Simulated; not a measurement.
## MoSO (2H monolayer (Janus)): band edges against the vacuum level

Wanted: ionisation potential and electron affinity of MoSO (2H monolayer (Janus)) from density functionals and G0W0.

Method: density functionals and G0W0, plane waves, PAW, Coulomb interaction cut off across the vacuum.

### 1. Starting point

The cell holds 3 atoms: 1 Mo, 1 O and 1 S. Its edges and angles: a = 3.000 Å, b = 3.000 Å, c = 28.800 Å, α = 90.0°, β = 90.0°, γ = 120.0°. Vacuum lies along c.

The structure was relaxed with PBE. The runs that relaxed it are not among those shown. The Coulomb interaction is cut off across the vacuum.

### 2. PBE, 9×9×1 mesh

Levels along a band path, at the cheap level, show where the edges lie and whether the meshes to come will hold them.

This step: DFT, PBE, plane waves, PAW; PAW set soft_1.

Contents of input.yaml:

```yaml
crystal:
  lattice:
    - [3.0000149636, 0.0, 0.0]
    - [-1.5000074818, 2.5980891702, 0.0]
    - [0.0, 0.0, 28.8]
  atoms:
    - { symbol: Mo, position: [0.3333333333, 0.6666666667, 0.5083329186] }
    - { symbol: O, position: [0.6666666667, 0.3333333333, 0.5482210235] }
    - { symbol: S, position: [0.6666666667, 0.3333333333, 0.4517789765] }
  periodic: [true, true, false]
kpoints:
  mp_grid: { grid: [9, 9, 1] }
  band_path:
    path:
      - [0, 0, 0]
      - [0.5, 0, 0]
      - [0.3333333333333, 0.3333333333333, 0]
      - [0, 0, 0]
    npoints: 10
hamiltonian:
  xc: pbe
  pseudopotentials: { kind: paw, paw: { folder: soft_1 } }
scf:
  occupations: { method: fermi_dirac, width: 0.02 }
  n_extra_bands: 5
output:
  eigenvalues: true
  forces: true
  stress: true
  write_density: true
  write_potential: true
  elf: true
  volumetric_format: npy
```

On the command line:

```sh
dft run input.yaml --threads 4 --pin off --max-ram 17510MiB --backend cpu --events-out ev --progress --plain --runs-dir out
```

Numbers of over 12 decimals in the logs are rounded to 6 here.

The log of the run:

```text
scf.n_extra_bands = 5 over 13 filled bands (N_el = 26.0): the run solves 18 bands
Engine: dft, aarch64-unknown-linux-gnu
Pseudopotentials: kind: paw
Pseudopotential: Mo, paw, valence charge 14, recommended cutoff 420 eV (normal), soft_1/Mo.paw
Pseudopotential: O, paw, valence charge 6, recommended cutoff 420 eV (normal), soft_1/O.paw
Pseudopotential: S, paw, valence charge 6, recommended cutoff 420 eV (normal), soft_1/S.paw
Functional definition: PBE
  parameter kappa = 0.804
  parameter beta = 0.066725
  exchange = pbe_x(kappa = kappa, mu = beta*pi^2/3)
  correlation = pbe_c(beta = beta)
Crystal: 3 atoms, lattice volume = 224.476 Å³
Basis set: ecut = 420 eV, 4249 PW (Γ), exchange–correlation on 48×48×400 points (8 copies of the dense FFT grid, shifted against one another)
Bands: 18, of which v1, the nominal top of the filled ones, is band 13 counted from 1 (12 counted from 0)
Symmetry: 6 space group operations
Space group: P3m1 (ITA 156), of the structure as read, at distance tolerance 6.1e-5 Å
k-points: 12 of 81 (time reversal used)
Non-local potential: Mo, projectors of the file, l = 0: 3, l = 1: 2, l = 2: 2, l = 3: 1
Non-local potential: O, projectors of the file, l = 0: 2, l = 1: 2, l = 2: 1
Non-local potential: S, projectors of the file, l = 0: 2, l = 1: 2, l = 2: 1
PAW form: soft (Blöchl's): semilocal exchange-correlation on the pseudo side does not see the compensation charge
PAW one-centre angular grid: Mo, 590 points (default); XC on 64 Gauss nodes
PAW one-centre angular grid: O, 110 points (default); XC on 64 Gauss nodes
PAW one-centre angular grid: S, 110 points (default); XC on 64 Gauss nodes
Initial density: superposition of atomic densities (neutral atoms: chi_scale 0, normalization atom)
Initial wavefunctions: pseudopotential atomic-orbital guess
Functional: x = pbe(κ = 0.804, μ = 0.219515), c = pbe(β = 0.066725)
SCF iter   1: F=—  HF=-6430.268215 eV  |F-HF|=—  |Δ(HF+E_count)|=         —  Δρ=7.08e-2  dr2=1.43e1  ethr=3.10e-3  ⟨swp⟩=16.8  Hψ=2364  notcnv=0
preconditioner: auto → none  [insulator: Δε(μ)=1.979 eV  Ē_g=11.692 eV  σ=0.020 eV  W_gap=1.00  n_scr=16 (ndim 8)  ℏωp=10.5 eV  f_vac=0.774  D(μ)=0.00/eV (n_scr^D=0)  ε∞_Penn≈1.8]
SCF iter   2: F=—  HF=-6433.889357 eV  |F-HF|=—  |Δ(HF+E_count)|=    3.62e0  Δρ=1.44e-1  dr2=7.80e1  ethr=3.10e-3  ⟨swp⟩=6.9  Hψ=1001  notcnv=0  defer=12  recentre
preconditioner: auto → LDOS  [insulator: Δε(μ)=0.166 eV  Ē_g=9.359 eV  σ=0.020 eV  W_gap=0.83  n_scr=16 (ndim 8)  ℏωp=10.5 eV  f_vac=0.781  D(μ)=1.05/eV (n_scr^D=8)  ε∞_Penn≈2.3  β→1.0]
SCF iter   3: F=—  HF=-6427.925052 eV  |F-HF|=—  |Δ(HF+E_count)|=    5.96e0  Δρ=3.63e-2  dr2=4.75e0  ethr=3.10e-3  ⟨swp⟩=5.2  Hψ=854  notcnv=0  defer=6
SCF iter   4: F=—  HF=-6427.083036 eV  |F-HF|=—  |Δ(HF+E_count)|=   8.42e-1  Δρ=1.15e-2  dr2=6.16e-1  ethr=3.10e-3  ⟨swp⟩=4.0  Hψ=613  notcnv=0  defer=12
SCF iter   5: F=—  HF=-6427.116298 eV  |F-HF|=—  |Δ(HF+E_count)|=   3.33e-2  Δρ=9.16e-3  dr2=1.35e0  ethr=2.37e-3  ⟨swp⟩=4.0  Hψ=474  notcnv=0  defer=12
SCF iter   6: F=—  HF=-6426.991697 eV  |F-HF|=—  |Δ(HF+E_count)|=   1.25e-1  Δρ=2.33e-3  dr2=2.92e-2  ethr=2.37e-3  ⟨swp⟩=3.2  Hψ=331  notcnv=0  defer=12
SCF iter   7: F=—  HF=-6426.993618 eV  |F-HF|=—  |Δ(HF+E_count)|=   1.92e-3  Δρ=1.23e-3  dr2=5.10e-3  ethr=1.12e-4  ⟨swp⟩=4.1  Hψ=606  notcnv=0  defer=11
SCF iter   8: F=—  HF=-6426.992766 eV  |F-HF|=—  |Δ(HF+E_count)|=   8.52e-4  Δρ=2.83e-4  dr2=1.40e-4  ethr=1.96e-5  ⟨swp⟩=3.7  Hψ=490  notcnv=0  defer=11
SCF iter   9: F=—  HF=-6426.992753 eV  |F-HF|=—  |Δ(HF+E_count)|=   1.27e-5  Δρ=8.80e-5  dr2=1.58e-5  ethr=5.40e-7  ⟨swp⟩=3.9  Hψ=465  notcnv=0  defer=11
SCF iter  10: F=—  HF=-6426.992737 eV  |F-HF|=—  |Δ(HF+E_count)|=   1.65e-5  Δρ=2.27e-5  dr2=4.75e-7  ethr=6.08e-8  ⟨swp⟩=3.6  Hψ=456  notcnv=0  defer=11
SCF iter  11: F=-6426.992737 eV  HF=-6426.992737 eV  |F-HF|=1.92e-8  |Δ(HF+E_count)|=   1.81e-7  Δρ=5.91e-6  dr2=5.31e-8  ethr=3.85e-10  ⟨swp⟩=30.8  Hψ=2941  notcnv=0
SCF 1 converged in 11 iterations: F = -6426.992737 eV  dr2 = 5.31e-8
[...]
NSCF: frozen V_eff on 31 k-points
WARN: The output density's exchange-correlation potential varies sharply where the density is thin. Do not read a vacuum level from v_tot or v_xc, or from such a field of the output density. On a cell that repeats whose density bears no net charge and no dipole along the vacuum's axis use v_es (v_loc + v_h of the components); under efield.dipole_correction with no amplitude use v_es + v_field, which holds any externa [...]
SCF converged after 11 iterations
Free energy (F): -6426.992737 eV
Harris-Foulkes:  -6426.992737 eV  (|F-HF|=1.92e-8)
Internal energy: -6426.992737 eV  (E = F + TS)
E sigma→0 (E₀):  -6426.992737 eV
Fermi energy:    -5.260533 eV
--- Per-component energies (eV) ---
  E_band       = -610.369474
  E_kinetic    = 695.030479
  E_local      = -48305.094490  (includes V_loc(G=0)·N_el)
  E_nonlocal   = 233.637531
  E_hartree    = 23685.113296
  E_xc         = -336.587028
  E_vxc        = -393.600566  (∫ρ·V_xc dr)
  E_paw        = -3981.606249  (= ΣΔE_a)
  E_vpaw       = -210.581177  (= ΣTr[D̂ρ^β])
  E_aug_tail   = 0.000820  (compensation charges beyond the density's cutoff)
  E_ewald      = 21582.512904
  E_smearing   = -0.000000  (= −TS)
  E_closure    = 0.000000  (closes the sum)
  Σ components = -6426.992737   (vs F -6426.992737, Δ=0.00e0)
--- Forces (eV/Å), atoms counted from 1 ---
  atom   1  Mo    -0.00000000    -0.00000000    -0.00013884
  atom   2  O      0.00000000    -0.00000000     0.00009535
  atom   3  S     -0.00000000    -0.00000000    -0.00000475
  max |Σ_I F_I| component: 4.82e-5 eV/Å
--- 2D stress c σ (N/m, compression-positive) ---
       -0.002765       0.000000       0.000000
       -0.000000      -0.002765      -0.000000
        0.000000       0.000000       0.000000
  P = ½ c Tr σ = -0.0028 N/m
--- Band table (eV; the first three rows and the last of 12) ---
  k-point 0: bands = [... 9 lower, -9.0329, -8.0058, -8.0058, -5.7974, -3.7565, -3.7565, -3.1667, -3.1667, ... 1 higher]
  k-point 1: bands = [... 9 lower, -9.1391, -8.2193, -8.1751, -6.0317, -3.8541, -3.7084, -3.4874, -3.0407, ... 1 higher]
  k-point 2: bands = [... 9 lower, -9.8557, -8.4209, -8.3562, -6.7236, -4.1232, -3.8311, -3.3201, -2.5294, ... 1 higher]
  k-point 11: bands = [... 9 lower, -10.5553, -9.6032, -8.8161, -6.8374, -4.7098, -3.0239, -2.5180, -1.8240, ... 1 higher]
```

Run time: 4 s. Hardware: 4 threads of Arm Neoverse V2, shared host; peak memory 0.49 GiB.

Reading the cycles: dr2 is the Hartree energy of the density residual (eV), the measure of convergence; HF is the Harris–Foulkes estimate of the energy, which meets the free energy F at convergence.

Numbers from this step:

| Quantity | Value |
| --- | --- |
| filled bands | 13 |
| gap | 1.088 eV |
| valence top at | Γ |
| conduction bottom at | K |
| least direct gap | 2.041 eV |
| cell height | 28.80 Å |
| thickness between outer atoms | 2.778 Å |
| ionisation potential (top face) | 6.680 eV |
| electron affinity (top face) | 5.592 eV |

The gap is indirect, with the least direct gap 0.95 eV higher.

Planar mean of the electrostatic potential energy against height above the sheet's middle:

| height above the sheet's middle (Å) | planar mean of the electrostatic potential energy (eV) |
| --- | --- |
| -8.0 | -0.882 |
| -7.5 | -0.882 |
| -7.0 | -0.883 |
| -6.5 | -0.883 |
| -6.0 | -0.882 |
| -5.5 | -0.882 |
| -5.0 | -0.884 |
| -4.5 | -0.886 |
| -4.0 | -0.898 |
| -3.5 | -0.957 |
| -3.0 | -1.24 |
| -2.5 | -2.63 |
| -2.0 | -9.23 |
| -1.5 | -16.2 |
| -1.0 | -15.4 |
| -0.5 | -14.6 |
| 0.0 | -25.1 |
| 0.5 | -24.6 |
| 1.0 | -16.5 |
| 1.5 | -10.9 |
| 2.0 | -2.43 |
| 2.5 | 0.452 |
| 3.0 | 0.815 |
| 3.5 | 0.870 |
| 4.0 | 0.879 |
| 4.5 | 0.883 |
| 5.0 | 0.883 |
| 5.5 | 0.882 |
| 6.0 | 0.882 |
| 6.5 | 0.883 |
| 7.0 | 0.883 |
| 7.5 | 0.882 |
| 8.0 | 0.882 |

### 3. r2SCAN, 9×9×1 mesh

r2SCAN sits between gradient functionals and hybrids in what it does to gaps, at little more than semilocal cost.

This step: DFT, r2SCAN, plane waves, PAW; PAW set soft_1.

Contents of input.yaml:

```yaml
crystal:
  lattice:
    - [3.0000149636, 0.0, 0.0]
    - [-1.5000074818, 2.5980891702, 0.0]
    - [0.0, 0.0, 28.8]
  atoms:
    - { symbol: Mo, position: [0.3333333333, 0.6666666667, 0.5083329186] }
    - { symbol: O, position: [0.6666666667, 0.3333333333, 0.5482210235] }
    - { symbol: S, position: [0.6666666667, 0.3333333333, 0.4517789765] }
  periodic: [true, true, false]
kpoints:
  mp_grid: { grid: [9, 9, 1] }
  band_path:
    path: [[0.0, 0.0, 0.0], [0.5, 0.0, 0.0], [0.3333333333, 0.3333333333, 0.0]]
    npoints: 1
hamiltonian:
  xc: r2scan
  pseudopotentials: { kind: paw, paw: { folder: soft_1 } }
scf:
  occupations: { method: fixed }
  n_extra_bands: 5
output:
  eigenvalues: true
  forces: true
  stress: true
```

The log of the run:

```text
[...]
Crystal: 3 atoms, lattice volume = 224.476 Å³
Basis set: ecut = 500 eV, 5817 PW (Γ), exchange–correlation on 96×96×864 points (64 copies of the dense FFT grid, shifted against one another)
Bands: 18, of which v1, the nominal top of the filled ones, is band 13 counted from 1 (12 counted from 0)
Symmetry: 6 space group operations
[...]
k-points: 12 of 81 (time reversal used)
[...]
SCF iter   1: F=—  HF=-6446.708931 eV  |F-HF|=—  |Δ(HF+E_count)|=         —  Δρ=7.05e-2  dr2=1.45e1  dr2_τ=8.62e-1  ethr=3.10e-3  ⟨swp⟩=7.8  Hψ=1483  notcnv=0  defer=34
[...]
SCF iter  11: F=-6443.561777 eV  HF=-6443.561777 eV  |F-HF|=4.71e-8  |Δ(HF+E_count)|=   2.41e-8  Δρ=4.24e-6  dr2=5.60e-8  dr2_τ=3.71e-9  ethr=3.85e-10  ⟨swp⟩=24.9  Hψ=2754  notcnv=0
SCF 1 converged in 11 iterations: F = -6443.561777 eV  dr2 = 5.60e-8
[...]
NSCF: frozen V_eff on 3 k-points
SCF converged after 11 iterations
Free energy (F): -6443.561777 eV
[...]
Internal energy: -6443.561777 eV  (E = F + TS)
E sigma→0 (E₀):  -6443.561777 eV
Fermi energy:    -6.030457 eV
[...]
--- Forces (eV/Å), atoms counted from 1 ---
  atom   1  Mo     0.00000000    -0.00000000     0.02866070
  atom   2  O      0.00000000    -0.00000000    -0.30591302
  atom   3  S      0.00000000    -0.00000000     0.27748013
  max |Σ_I F_I| component: 2.28e-4 eV/Å
--- 2D stress c σ (N/m, compression-positive) ---
       -1.263848       0.000000       0.000000
        0.000000      -1.263848       0.000000
        0.000000       0.000000       0.000000
  P = ½ c Tr σ = -1.2638 N/m
--- Band table (eV; the first three rows and the last of 12) ---
  k-point 0: bands = [... 9 lower, -9.4159, -8.3448, -8.3448, -6.0305, -3.7849, -3.7849, -3.2208, -3.2208, ... 1 higher]
  k-point 1: bands = [... 9 lower, -9.5293, -8.5655, -8.5180, -6.2723, -3.8927, -3.7670, -3.5045, -3.0633, ... 1 higher]
  k-point 2: bands = [... 9 lower, -10.2617, -8.7840, -8.7093, -6.9783, -4.1770, -3.9176, -3.3123, -2.5181, ... 1 higher]
  k-point 11: bands = [... 9 lower, -10.9789, -9.9856, -9.2184, -7.0997, -4.8504, -3.0345, -2.5406, -1.7685, ... 1 higher]
```

The job ended after 5.8 s (4 threads; peak memory 0.89 GiB).

Numbers from this step:

| Quantity | Value |
| --- | --- |
| gap | 1.180 eV |
| valence top at | Γ |
| conduction bottom at | K |
| least direct gap | 2.246 eV |
| cell height | 28.80 Å |
| thickness between outer atoms | 2.778 Å |
| ionisation potential (top face) | 6.964 eV |
| electron affinity (top face) | 5.784 eV |

The gap stands +0.09 eV against PBE.

### 4. HSE06, 6×6×1 mesh

HSE06 mixes in a quarter of exact exchange at short range. Exchange couples all pairs of k points, which makes a full band path dear, so levels are read on the mesh and at chosen points.

This step: DFT, HSE06, plane waves, PAW; PAW set soft_1.

input.yaml, as its differences from that of step 3:

```diff
@@ -11,3 +11,3 @@
 kpoints:
-  mp_grid: { grid: [9, 9, 1] }
+  mp_grid: { grid: [6, 6, 1] }
   band_path:
@@ -16,3 +16,3 @@
 hamiltonian:
-  xc: r2scan
+  xc: hse06
   pseudopotentials: { kind: paw, paw: { folder: soft_1 } }
@@ -21,5 +21,4 @@
   n_extra_bands: 5
+  convergence: { dr2_threshold: 1.0e-10 }
 output:
   eigenvalues: true
-  forces: true
-  stress: true
```

The log of the run:

```text
[...]
davidson cushion auto → on  (no smearing: the cushion is to keep the highest requested band from converging to the state above it; pin scf.eigensolver.cushion to override)
Crystal: 3 atoms, lattice volume = 224.476 Å³
Basis set: ecut = 420 eV, 4249 PW (Γ)
Bands: 18, of which v1, the nominal top of the filled ones, is band 13 counted from 1 (12 counted from 0)
Symmetry: 6 space group operations
[...]
k-points: 7 of 36 (time reversal used)
[...]
k-point 0: bands = [... 9 lower, -10.0595, -8.8000, -8.8000, -6.3819, -3.5037, -3.5037, -2.9191, -2.9191, ... 1 higher]
  k-point 1: bands = [... 9 lower, -10.4577, -9.2507, -9.1256, -7.0097, -3.8429, -3.5900, -3.1922, -2.4420, ... 1 higher]
  k-point 2: bands = [... 9 lower, -11.6929, -9.5528, -9.0595, -7.9454, -3.9094, -3.7204, -2.5046, -1.5743, ... 1 higher]
  k-point 6: bands = [... 9 lower, -11.8374, -10.7200, -9.8839, -7.4432, -4.7471, -2.7135, -2.1563, -1.3250, ... 1 higher]
  the weakly bound empty levels are not read free of the cell's end (exact_exchange)
[key lines of the parts left out:]
Free energy (F): -6429.029041 eV
Fermi energy:    -6.381891 eV
```

Elapsed: 32 s, on 4 threads; peak memory 2.5 GiB; 1.8 min of CPU time.

Numbers from this step:

* gap: 1.635 eV
* valence top at: Γ
* conduction bottom at: K
* least direct gap: 2.696 eV
* ionisation potential (top face): 7.419 eV
* electron affinity (top face): 5.784 eV

The gap stands +0.55 eV against PBE.

### 5. PBE0, 6×6×1 mesh

PBE0 differs from HSE06 by long-range exchange, so the pair shows what that tail is worth.

This step: DFT, PBE0, plane waves, PAW; PAW set soft_1.

input.yaml, as its differences from that of step 4:

```diff
@@ -16,3 +16,3 @@
 hamiltonian:
-  xc: hse06
+  xc: pbe0
   pseudopotentials: { kind: paw, paw: { folder: soft_1 } }
@@ -21,3 +21,2 @@
   n_extra_bands: 5
-  convergence: { dr2_threshold: 1.0e-10 }
 output:
```

The log of the run:

```text
[...]
Crystal: 3 atoms, lattice volume = 224.476 Å³
Basis set: ecut = 420 eV, 4249 PW (Γ)
Bands: 18, of which v1, the nominal top of the filled ones, is band 13 counted from 1 (12 counted from 0)
Symmetry: 6 space group operations
[...]
k-points: 7 of 36 (time reversal used)
[...]
k-point 0: bands = [... 9 lower, -10.4697, -9.1813, -9.1813, -6.7392, -3.1477, -3.1477, -2.5562, -2.5562, ... 1 higher]
  k-point 1: bands = [... 9 lower, -10.8650, -9.6425, -9.5136, -7.3819, -3.4898, -3.2353, -2.8301, -2.0697, ... 1 higher]
  k-point 2: bands = [... 9 lower, -12.0986, -9.9528, -9.4496, -8.3368, -3.5463, -3.3685, -2.1336, -1.1945, ... 1 higher]
  k-point 6: bands = [... 9 lower, -12.2510, -11.1228, -10.2848, -7.8076, -4.4225, -2.3478, -1.7760, -0.9430, ... 1 higher]
  the weakly bound empty levels are not read free of the cell's end (exact_exchange)
[key lines of the parts left out:]
Free energy (F): -6428.900750 eV
Fermi energy:    -6.739216 eV
```

Run time: 28 s. Hardware: 4 threads; peak memory 2.5 GiB.

This step gave:

```yaml
gap: 2.317 eV
valence_top_at: Γ
conduction_bottom_at: K
least_direct_gap: 3.385 eV
ionisation_potential_top_face: 7.784 eV
electron_affinity_top_face: 5.467 eV
```

The gap stands +1.23 eV against PBE.

### 6. G0W0@PBE, 84 bands, 6×6×1 mesh

G0W0 replaces the xc potential by the self-energy, built once from these orbitals. Only a window of levels is corrected, while the sums run over the empty bands that the input names. This step takes PAW set soft_1 files.

This step: G0W0 on PBE, plane waves, PAW; PAW set soft_1.

input.yaml, as its differences from that of step 5:

```diff
@@ -12,7 +12,4 @@
   mp_grid: { grid: [6, 6, 1] }
-  band_path:
-    path: [[0.0, 0.0, 0.0], [0.5, 0.0, 0.0], [0.3333333333, 0.3333333333, 0.0]]
-    npoints: 1
 hamiltonian:
-  xc: pbe0
+  xc: pbe
   pseudopotentials: { kind: paw, paw: { folder: soft_1 } }
@@ -20,4 +17,7 @@
   occupations: { method: fixed }
-  n_extra_bands: 5
-output:
-  eigenvalues: true
+gw:
+  n_empty_bands: 71
+  ecut_chi: 27.0
+  qp_bands: [v2, c2]
+  qp_kpoints: band_edges
+  screening: { model: contour_deformation }
```

The log of the run:

```text
[...]
Crystal: 3 atoms, lattice volume = 224.476 Å³
Basis set: ecut = 420 eV, 4249 PW (Γ)
Bands: 17, of which v1, the nominal top of the filled ones, is band 13 counted from 1 (12 counted from 0)
Symmetry: 6 space group operations
[...]
k-points: 7 of 36 (time reversal used)
[...]
3    15     -3.6758   -17.0223    -4.0160   -22.6090  0.7160    -1.9799    -2.1050  root ?
[...]
6    12     -8.8156   -22.7556     3.9502   -18.8000  0.6893    -8.8210    -8.8210  root
     6    13     -6.8360   -20.2551     1.4026   -19.4652  0.7313    -6.2306    -6.2232  root
     6    14     -4.7091   -16.5380    -3.1407   -21.1175  0.7273    -3.1953    -3.2702  root
     6    15     -3.0231   -14.0651    -4.0440   -19.4439  0.7192    -1.6058    -1.6882  root
[key lines of the parts left out:]
SCF converged after 13 iterations
Free energy (F): -6426.993180 eV
Fermi energy:    -5.797092 eV
```

The job ended after 11 s (4 threads; peak memory 0.65 GiB; 35 s of CPU time).

This step gave:

| Quantity | Value |
| --- | --- |
| bands summed | 84 |
| plane waves in the screening matrix | 91 |
| G0W0 gap on the mesh | 2.120 eV |
| k of the valence top | 0, 0, 0 |
| k of the conduction bottom | 0.3333, 0.3333, 0 |
| starting gap on the mesh | 1.088 eV |
| least direct G0W0 gap on the computed points | 2.953 eV |

The gap on the mesh goes from 1.09 eV to 2.12 eV, a correction of +1.03 eV. Between the two edge states, bare exchange in place of the xc potential would open the gap by 5.92 eV, and correlation takes back 4.89 eV.

(Part 1 of 2 ends here.)

[Paths, hosts, dates, memory and timing lines, banners, echoed tables and standing remarks are left out of the program output.]

[Logs are printed without paths, hosts, clocks, repeated set-up lines and the standing remarks that a program may print on its own settings, such as how far it seeks lower states.]

[Runs of the session that timed out or met a known fault of the program may be left out.]

[Cells called generated may have been cut or substituted from an entry of the Crystallography Open Database or the Materials Project.]

[Hosts, paths, dates, database ids (printed as entryN), source tags and the programs' standing remarks are cut or masked in the printed files.]
